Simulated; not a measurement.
# Spin valve V(110) / 2 Fe(110) / 7 V(110) / 2 Fe(110) / V(110) and its spacer series, part 2 of 3

How do magnetoresistance and coupling change with the spacer in V(110) / 2 Fe(110) / 7 V(110) / 2 Fe(110) / V(110)?

unnamed code; plane-wave DFT, PBE, PAW files, collinear spin; ballistic transport by layer matching (Landauer), zero bias; PAW set soft_1.

So far. Step 2 (Parallel, 7-layer spacer): The lead's potential steps by 5.7 meV from period to period, small in itself. The program estimates the junction's conductance to 11 % from the k-mesh, 0.4 % from the leads' distance from neutral and 11 % from their steps.

**3. Antiparallel, 7-layer spacer, alignment antiparallel**

The second film's moments are reversed.

 

input.yaml

```yaml
crystal:
  lattice:
    - [1.513, -2.1397051199, 0.0]
    - [1.513, 2.1397051199, 0.0]
    - [0.0, 0.0, 41.5107842533]
  atoms:
    - { symbol: V, position: [0.0, 0.0, 0.0257728824] }
    - { symbol: V, position: [0.5, 0.5, 0.0773186471] }
    - { symbol: V, position: [0.0, 0.0, 0.1288644119] }
    - { symbol: V, position: [0.5, 0.5, 0.1804101766] }
    - { symbol: Fe, position: [0.0, 0.0, 0.2280915295], spin: 3.0 }
    - { symbol: Fe, position: [0.5, 0.5, 0.2719084705], spin: 3.0 }
    - { symbol: V, position: [0.0, 0.0, 0.3195898234] }
    - { symbol: V, position: [0.5, 0.5, 0.3711355881] }
    - { symbol: V, position: [0.0, 0.0, 0.4226813529] }
    - { symbol: V, position: [0.5, 0.5, 0.4742271176] }
    - { symbol: V, position: [0.0, 0.0, 0.5257728824] }
    - { symbol: V, position: [0.5, 0.5, 0.5773186471] }
    - { symbol: V, position: [0.0, 0.0, 0.6288644119] }
    - { symbol: Fe, position: [0.5, 0.5, 0.6765457648], spin: -3.0 }
    - { symbol: Fe, position: [0.0, 0.0, 0.7203627057], spin: -3.0 }
    - { symbol: V, position: [0.5, 0.5, 0.7680440586] }
    - { symbol: V, position: [0.0, 0.0, 0.8195898234] }
    - { symbol: V, position: [0.5, 0.5, 0.8711355881] }
    - { symbol: V, position: [0.0, 0.0, 0.9226813529] }
    - { symbol: V, position: [0.5, 0.5, 0.9742271176] }
magnetization:
  spin_polarized: true
kpoints:
  mp_grid: { grid: [17, 17, 1] }
hamiltonian:
  xc: pbe
  pseudopotentials: { kind: paw, paw: { folder: soft_1 } }
scf:
  occupations: { method: fermi_dirac, width: 0.05 }
output:
  transmission:
    leads: [[0, 1]]
    kmesh: [20, 20]
    e_range: [-0.27, 0.27]
    de: 0.036
  write_potential: true
  write_density: true
  volumetric_format: npy
  elf: true
```

Run with:

```
$ dft run input.yaml --threads 8 --pin off --max-ram 15360MiB --backend cpu --events-out ev --progress --plain --runs-dir out
```

Numbers of over 12 decimals in the logs are rounded to 6 here.

What it wrote:

```text
[...]
Crystal: 20 atoms, lattice volume = 268.772 Å³
Basis set: ecut = 420 eV, 5245 PW (Γ)
Bands: 171, of which v1, the nominal top of the filled ones, is band 136 counted from 1 (135 counted from 0)
Symmetry: 4 space group operations
[...]
k-points: 81 of 289
[...]
Starting moments: Σ|m| = 12 μB on 4 of 20 sites
Starting magnetic order: antiferromagnet; an inversion exchanges its spin sublattices: spin-degenerate at every k-point
[...]
SCF iter   1: F=—  HF=-64529.478896 eV  |F-HF|=—  |Δ(HF+E_count)|=         —  Δρ=7.89e-2 (↑7.89e-2 ↓7.89e-2)  dr2=2.46e2  dr2_m=7.64e0  M=-0.000 μB ∫|m|=7.544 μB  β_m=0.30  ethr=3.10e-3  ⟨swp⟩=4.1  Hψ=81613  notcnv=0  defer=675
[...]
SCF iter  27: F=-64520.893366 eV  HF=-64520.893366 eV  |F-HF|=4.27e-8  |Δ(HF+E_count)|=  9.17e-10  Δρ=1.02e-6 (↑9.89e-7 ↓1.02e-6)  dr2=4.29e-8  dr2_m=7.47e-11  M=-0.000 μB ∫|m|=10.708 μB  ethr=3.68e-11  ⟨swp⟩=1.0  Hψ=56054  notcnv=0
SCF 1 converged in 27 iterations: F = -64520.893366 eV  dr2 = 4.29e-8
[...]
transmission: 1185 of 11766 steps passed
transmission: 2367 of 11766 steps passed
[...]
transmission: 11766 of 11766 steps passed
SCF converged after 27 iterations
Magnetization: -0.0000 μB (136.0000 up, 136.0000 down)
Absolute magnetization: 10.7094 μB (∫|ρ↑−ρ↓|, with the PAW one-centre terms)
[...]
Per-site moments (μB) at R_I (Å): [(-0.00937189, 1.080995), (-0.017231, 1.080995), (-0.043343, 1.080995), (-0.353892, 1.027676), (2.050133, 0.975933), (2.050707, 0.975933), (-0.355052, 1.027676), (-0.042317, 1.080995), (-0.018258, 1.080995), (-6.328412741905783e-8, 1.080995), (0.018258, 1.080995), (0.042316, 1.080995), (0.355052, 1.027676), (-2.050706, 0.975933), (-2.050133, 0.975933), (0.353891, 1.027676), (0.043343, 1.080995), (0.017231, 1.080995), (0.00937196, 1.080995), (-3.7151361295862413e-8, 1.080995)]
Free energy (F): -64520.893366 eV
[...]
Internal energy: -64520.643879 eV  (E = F + TS)
E sigma→0 (E₀):  -64520.768622 eV
Entropy (-TS):   -0.249487 eV (-12.474 meV/atom)
Fermi energy:    16.348618 eV
[...]
--- Band table (eV; the first three rows and the last of 162) ---
  k-point 0 ↑: bands = [... 132 lower, 16.5135, 16.5789, 16.5955, 16.6182, 16.6273, 16.6881, 16.6940, 16.7147, ... 31 higher]
  k-point 1 ↑: bands = [... 132 lower, 16.4781, 16.5210, 16.5455, 16.5950, 16.6200, 16.6354, 16.6819, 16.6843, ... 31 higher]
  k-point 2 ↑: bands = [... 132 lower, 16.3607, 16.4072, 16.4421, 16.4806, 16.4976, 16.5450, 16.5812, 16.5933, ... 31 higher]
  k-point 80 ↓: bands = [... 132 lower, 16.8668, 17.1666, 17.2967, 17.3276, 17.4329, 17.4985, 17.5334, 17.9000, ... 31 higher]
--- Transmission ---
  basis      : 63 plane waves across, 53 finite elements along
  points     : 111, standing for a mesh of 20 x 20
[...]
filled         : 5.4 meV over the level at which it is neutral
    channels       : 1.617500e0 up, 1.637500e0 down
[...]
slowest decay  : 0.0102 /Å at (-0.2500, 0.1000)
  junction   : crystal 0 to crystal 0, -0.70 to 38.67 Å
    transmission   : 2.317390e-1 up, 2.315279e-1 down
[...]
resistance     : 2.8863e-3 Ω µm² beyond half of each lead's own
```

Wall time 8.6 min (8 threads of Intel Xeon at 2.70GHz, shared host); peak memory 6 GiB; 58 min of CPU time.

This step gave:

| Quantity | Value |
| --- | --- |
| free energy | -64520.8934 eV |
| energy at zero smearing | -64520.7686 eV |
| absolute magnetization | 10.71 μB |
| step of the lead's potential | 6.7 meV |
| ballistic conductance of the lead | 2.03e15 S/m² |
| estimated errors of the lead's conductance | 0, 7.6, 0.8 % (band edges, k-mesh, distance from neutral) |
| lead conductance per cell | 1.700 G₀ |
| conductance of the junction | 2.96e14 S/m² |
| junction conductance per cell | 0.2474 G₀ |
| estimated errors of the junction's conductance | 0.5, 2.5, 15.1, 11.1, 0.2 % (energy step, band edges, k-mesh, leads' steps, distance from neutral) |
| area resistance that the stack adds (contact term taken off, spin by spin) | 2.886 fΩ m² |

Per spin. Table of transmission, zone mean by energy, zero at the Fermi level:

| energy (eV) | T up | T down |
| --- | --- | --- |
| -0.270 | 0.181 | 0.179 |
| -0.234 | 0.236 | 0.235 |
| -0.198 | 0.236 | 0.236 |
| -0.162 | 0.263 | 0.264 |
| -0.126 | 0.247 | 0.247 |
| -0.090 | 0.252 | 0.252 |
| -0.054 | 0.262 | 0.262 |
| -0.018 | 0.253 | 0.253 |
| 0.018 | 0.232 | 0.232 |
| 0.054 | 0.254 | 0.253 |
| 0.090 | 0.256 | 0.256 |
| 0.126 | 0.272 | 0.272 |
| 0.162 | 0.253 | 0.253 |
| 0.198 | 0.242 | 0.242 |
| 0.234 | 0.213 | 0.213 |
| 0.270 | 0.188 | 0.188 |

Transmission over k1 and k2. At -0.0180 eV from the Fermi level (the log's summary may quote the solved energy on the other side of it), spin up.

Ten even steps from '0' (0.00) to '9' (1.55):
```
24300050086662021100
03100020022311442100
00010040000102362111
10000024000012314221
10000011000002111642
15242100000000013340
00004100011100022212
30000000012120001016
68200001100111000136
96200001200021000026
66310001110011000028
36101000212100000000
02122200011100014000
10433100000000012425
12461112000001100000
11224132100004200000
01112632010000400100
00012441132200200013
20011202666800500034
42001110369630111002
```
Columns: k1 (b1) from -0.5 to 0.45; rows upwards: k2 (b2) from -0.5 to 0.45.

Transmission over k1 and k2. At -0.0180 eV from the Fermi level (the log's summary may quote the solved energy on the other side of it), spin down.

Ten even steps from '0' (0.00) to '9' (1.55):
```
24300050086662021100
03100020021311442100
00010040000102362111
10000024000012314221
10000011000002111642
15242100000000013340
00004100011100022212
30000000012120001016
68200001100111000136
96100001200021000016
66310001110011000028
36101000212100000000
02122200011100014000
10433100000000012425
12461112000001100000
11224132100004200000
01112632010000400100
00012441131200200013
20011202666800500034
42001110369630111002
```
Columns: k1 (b1) from -0.5 to 0.45; rows upwards: k2 (b2) from -0.5 to 0.45.

Spin density in the ca plane at fractional y = 0.000, with atoms of V and Fe within 0.2 Å of it.

Ten even steps from '0' (-3.8 e/Å³) to '9' (0.4 e/Å³), each cell a mean:
```
99999999999999999999999999998525899999999999
99999999999999999999999999998878899999999999
99999999999999999999999999999989999999999999
99999999999999999999999999999999999999999999
99999999999999999999999999999999999999999999
99999999999999999999999999999888999999999999
99999999999999999999999999998646899999999999
99999999999999999999999999998304899999999999
```
Columns run along c (16.0 Å, from fractional 0.46 to 0.85 of the cell), rows up along a (2.6 Å). Atoms in or near the plane, at fractional coordinates: V at (0.53, 0.00), V at (0.63, 0.00), Fe at (0.72, 0.00), V at (0.82, 0.00).

ELF of down spins in the ca plane at fractional y = 0.000, with atoms of V and Fe within 0.2 Å of it. It is the smooth field of the valence electrons, not physical close to the nuclei.

Ten even steps from '0' (0.13) to '9' (0.87), each cell a mean:
```
43343057761143342157750011102585123245116774
42233025530232233025520111101232122124203551
32124201102431134211101211110010121123410110
31124521124531135531012211111111221013542113
31124410013431134310002211111001221113531001
32134113410332233113310211110121122124301430
43233037751243343047740111101453122234215773
44343057772144452167760011102796213345127775
```
Columns run along c (16.0 Å, from fractional 0.46 to 0.85 of the cell), rows up along a (2.6 Å). Atoms in or near the plane, at fractional coordinates: V at (0.53, 0.00), V at (0.63, 0.00), Fe at (0.72, 0.00), V at (0.82, 0.00).

Valence density in the ca plane at fractional y = 0.000, with atoms of V and Fe within 0.2 Å of it. It is the smooth field of the valence electrons, not physical close to the nuclei.

Ten steps, logarithmic in the rise over the least value, from '0' (0 e/Å³) to '9' (27 e/Å³), each cell a mean:
```
00000157862000000257751000004897300000026874
00000025541000000035530000002564100000014552
00000001210000000012200000000121000000001210
00000000000000000000000000000000000000000000
00000000100000000001000000000010000000000100
00000014420000000024420000001343100000002431
00000046751000000157741000003786200000025764
00000158862000000268861000004898400000036885
```
Columns run along c (16.0 Å, from fractional 0.46 to 0.85 of the cell), rows up along a (2.6 Å). Atoms in or near the plane, at fractional coordinates: V at (0.53, 0.00), V at (0.63, 0.00), Fe at (0.72, 0.00), V at (0.82, 0.00).

The conductance of the junction is 3.0e14 S/m², 48 % under the 5.7e14 S/m² of the last finished run.

**4. Magnetoresistance, 7-layer spacer**

This step: plane-wave DFT, PBE, PAW files, collinear spin; ballistic transport by layer matching (Landauer), zero bias; (parallel - antiparallel) / antiparallel conductance; PAW set soft_1.

This step gave:

| Quantity | Value |
| --- | --- |
| parallel | 5.65e14 |
| antiparallel | 2.96e14 |
| magnetoresistance | 90.85 % |

Parallel films pass 0.565 and antiparallel ones 0.296×10¹⁵ S/m², a magnetoresistance of 91 %: one spin passes both films easily only when they are parallel.

**5. Coupling energy, 7-layer spacer**

This step: plane-wave DFT, PBE, PAW files, collinear spin; ballistic transport by layer matching (Landauer), zero bias; (E parallel - E antiparallel) / 2A, printed in mJ/m^2; PAW set soft_1.

Numbers from this step:

- E parallel less E antiparallel: 0.002687 eV
- coupling of the two films: 3.324 mJ/m²

The antiparallel state lies lower, by 2.7 meV per cell.

**6. Parallel, 8-layer spacer, spacer layers 8**

The spacer grows to 8 layers, parallel moments first.

e

This step: plane-wave DFT, PBE, PAW files, collinear spin; ballistic transport by layer matching (Landauer), zero bias; PAW set soft_1.

System of this step: V(110) / 2 Fe(110) / 8 V(110) / 2 Fe(110) / V(110). The cell holds 20 atoms: 16 V and 4 Fe. Cell: a = 2.621 Å, b = 2.621 Å, c = 41.511 Å, α = 90.0°, β = 90.0°, γ = 109.5°. It derives from V and Fe. Regions: lead, 8 atoms (8 V); films, 12 atoms (4 Fe and 8 V). The structure is stacked along c, and the current runs across the ab planes.

input.yaml: that of step 3 with these lines changed.

```diff
@@ -19,5 +19,5 @@
     - { symbol: V, position: [0.0, 0.0, 0.6288644119] }
-    - { symbol: Fe, position: [0.5, 0.5, 0.6765457648], spin: -3.0 }
-    - { symbol: Fe, position: [0.0, 0.0, 0.7203627057], spin: -3.0 }
-    - { symbol: V, position: [0.5, 0.5, 0.7680440586] }
+    - { symbol: V, position: [0.5, 0.5, 0.6804101766] }
+    - { symbol: Fe, position: [0.0, 0.0, 0.7280915295], spin: 3.0 }
+    - { symbol: Fe, position: [0.5, 0.5, 0.7719084705], spin: 3.0 }
     - { symbol: V, position: [0.0, 0.0, 0.8195898234] }
@@ -44,2 +44 @@
   volumetric_format: npy
-  elf: true
```

What it wrote:

```text
[...]
Crystal: 20 atoms, lattice volume = 268.772 Å³
Basis set: ecut = 420 eV, 5245 PW (Γ)
Bands: 171, of which v1, the nominal top of the filled ones, is band 136 counted from 1 (135 counted from 0)
Symmetry: 16 space group operations
[...]
k-points: 81 of 289
[...]
Starting moments: Σ|m| = 12 μB on 4 of 20 sites
[...]
points     : 111, standing for a mesh of 20 x 20
[...]
filled         : 4.8 meV over the level at which it is neutral
    channels       : 1.677500e0 up, 1.617500e0 down
[...]
slowest decay  : 0.0258 /Å at (0.2500, 0.0500)
  junction   : crystal 0 to crystal 0, 0.70 to 40.07 Å
    transmission   : 2.885019e-1 up, 6.357357e-1 down
[...]
resistance     : 1.1744e-3 Ω µm² beyond half of each lead's own
[key lines of the parts left out:]
SCF converged after 23 iterations
Magnetization: 5.9272 μB (138.9636 up, 133.0364 down)
Free energy (F): -64520.892031 eV
Fermi energy:    16.347612 eV
```

Elapsed: 6.7 min, on 8 threads; peak memory 5.8 GiB.

This step gave:

```yaml
free_energy: -64520.8920 eV
energy_at_zero_smearing: -64520.7660 eV
magnetization: 5.927 μB
absolute_magnetization: 10.73 μB
step_of_the_lead_s_potential: 8.4 meV
ballistic_conductance_of_the_lead: 2.04e15 S/m²
estimated_errors_of_the_lead_s_conductance: 0, 7.6, 0.7 % (band edges, k-mesh, distance from neutral)
lead_conductance_per_cell: 1.701 G₀
conductance_of_the_junction: 5.71e14 S/m²
junction_conductance_per_cell: 0.4772 G₀
estimated_errors_of_the_junction_s_conductance: 0.6, 0.6, 11.1, 78.4, 0.4 % (energy step, band edges, k-mesh, leads' steps, distance from neutral)
area_resistance_that_the_stack_adds_contact_term_taken_off_spin_by_spin: 1.174 fΩ m²
```

Per spin. Transmission, zone mean against energy, zero at the Fermi level:

```
energy (eV)   T up  T down
     -0.270  0.222   0.686
     -0.234  0.255   0.759
     -0.198  0.206   0.731
     -0.162  0.263   0.717
     -0.126  0.240   0.702
     -0.090  0.289   0.692
     -0.054  0.333   0.690
     -0.018  0.318   0.660
      0.018  0.289   0.636
      0.054  0.300   0.591
      0.090  0.342   0.593
      0.126  0.311   0.525
      0.162  0.279   0.521
      0.198  0.257   0.494
      0.234  0.261   0.504
      0.270  0.254   0.480
```

The conductance of the junction is 5.7e14 S/m², 1.9 times the 3.0e14 S/m² of the last finished run.

**7. Antiparallel, 8-layer spacer, spacer layers 8, alignment antiparallel**

The second film's moments are reversed.

 

input.yaml: that of step 6 with these lines changed.

```diff
@@ -20,4 +20,4 @@
     - { symbol: V, position: [0.5, 0.5, 0.6804101766] }
-    - { symbol: Fe, position: [0.0, 0.0, 0.7280915295], spin: 3.0 }
-    - { symbol: Fe, position: [0.5, 0.5, 0.7719084705], spin: 3.0 }
+    - { symbol: Fe, position: [0.0, 0.0, 0.7280915295], spin: -3.0 }
+    - { symbol: Fe, position: [0.5, 0.5, 0.7719084705], spin: -3.0 }
     - { symbol: V, position: [0.0, 0.0, 0.8195898234] }
```

What it wrote:

```text
[...]
Crystal: 20 atoms, lattice volume = 268.772 Å³
Basis set: ecut = 420 eV, 5245 PW (Γ)
Bands: 171, of which v1, the nominal top of the filled ones, is band 136 counted from 1 (135 counted from 0)
Symmetry: 8 space group operations
[...]
k-points: 81 of 289
[...]
Starting moments: Σ|m| = 12 μB on 4 of 20 sites
[...]
points     : 111, standing for a mesh of 20 x 20
[...]
filled         : 5.2 meV over the level at which it is neutral
    channels       : 1.617500e0 up, 1.687500e0 down
[...]
slowest decay  : 0.0400 /Å at (-0.2500, 0.1000)
  junction   : crystal 0 to crystal 0, 0.70 to 40.07 Å
    transmission   : 2.699857e-1 up, 2.701665e-1 down
[...]
resistance     : 2.6579e-3 Ω µm² beyond half of each lead's own
[key lines of the parts left out:]
SCF converged after 23 iterations
Magnetization: 0.0000 μB (136.0000 up, 136.0000 down)
Free energy (F): -64520.891088 eV
Fermi energy:    16.348082 eV
```

Wall time 5.4 min (8 threads); peak memory 5.5 GiB.

Numbers from this step:

- free energy: -64520.8911 eV
- energy at zero smearing: -64520.7646 eV
- step of the lead's potential: 9 meV
- conductance of the junction: 3.18e14 S/m²
- junction conductance per cell: 0.2654 G₀
- estimated errors of the junction's conductance: 0.2, 1.7, 17.6, 13.8, 0 % (energy step, band edges, k-mesh, leads' steps, distance from neutral)
- area resistance that the stack adds (contact term taken off, spin by spin): 2.658 fΩ m²

Per spin. Table of transmission, zone mean by energy, zero at the Fermi level:

| energy (eV) | T up | T down |
| --- | --- | --- |
| -0.270 | 0.187 | 0.185 |
| -0.234 | 0.225 | 0.223 |
| -0.198 | 0.250 | 0.251 |
| -0.162 | 0.233 | 0.233 |
| -0.126 | 0.255 | 0.255 |
| -0.090 | 0.263 | 0.263 |
| -0.054 | 0.259 | 0.259 |
| -0.018 | 0.271 | 0.271 |
| 0.018 | 0.270 | 0.270 |
| 0.054 | 0.266 | 0.266 |
| 0.090 | 0.236 | 0.236 |
| 0.126 | 0.223 | 0.223 |
| 0.162 | 0.232 | 0.232 |
| 0.198 | 0.238 | 0.238 |
| 0.234 | 0.234 | 0.234 |
| 0.270 | 0.224 | 0.224 |

The conductance of the junction is 3.2e14 S/m², 44 % under the 5.7e14 S/m² of the last finished run.

**8. Magnetoresistance, 8-layer spacer**

This step: plane-wave DFT, PBE, PAW files, collinear spin; ballistic transport by layer matching (Landauer), zero bias; (parallel - antiparallel) / antiparallel conductance; PAW set soft_1.

Numbers from this step:

```
parallel          : 5.71e14
antiparallel      : 3.18e14
magnetoresistance : 79.82 %
```

Parallel films pass 0.571 and antiparallel ones 0.318×10¹⁵ S/m², a magnetoresistance of 80 %: one spin passes both films easily only when they are parallel.

**9. Coupling energy, 8-layer spacer**

This step: plane-wave DFT, PBE, PAW files, collinear spin; ballistic transport by layer matching (Landauer), zero bias; (E parallel - E antiparallel) / 2A, printed in mJ/m^2; PAW set soft_1.

Numbers from this step:

```
E parallel less E antiparallel : -0.001367 eV
coupling of the two films      : -1.692 mJ/m²
```

The parallel state lies lower, by 1.4 meV per cell.

(Part 2 of 3 ends here.)

[Logs are printed without paths, hosts, clocks, repeated set-up lines and the standing remarks that a program may print on its own settings, such as how far it seeks lower states.]

[Hosts, paths, dates, database ids (printed as entryN), source tags and the programs' standing remarks are cut or masked in the printed files.]
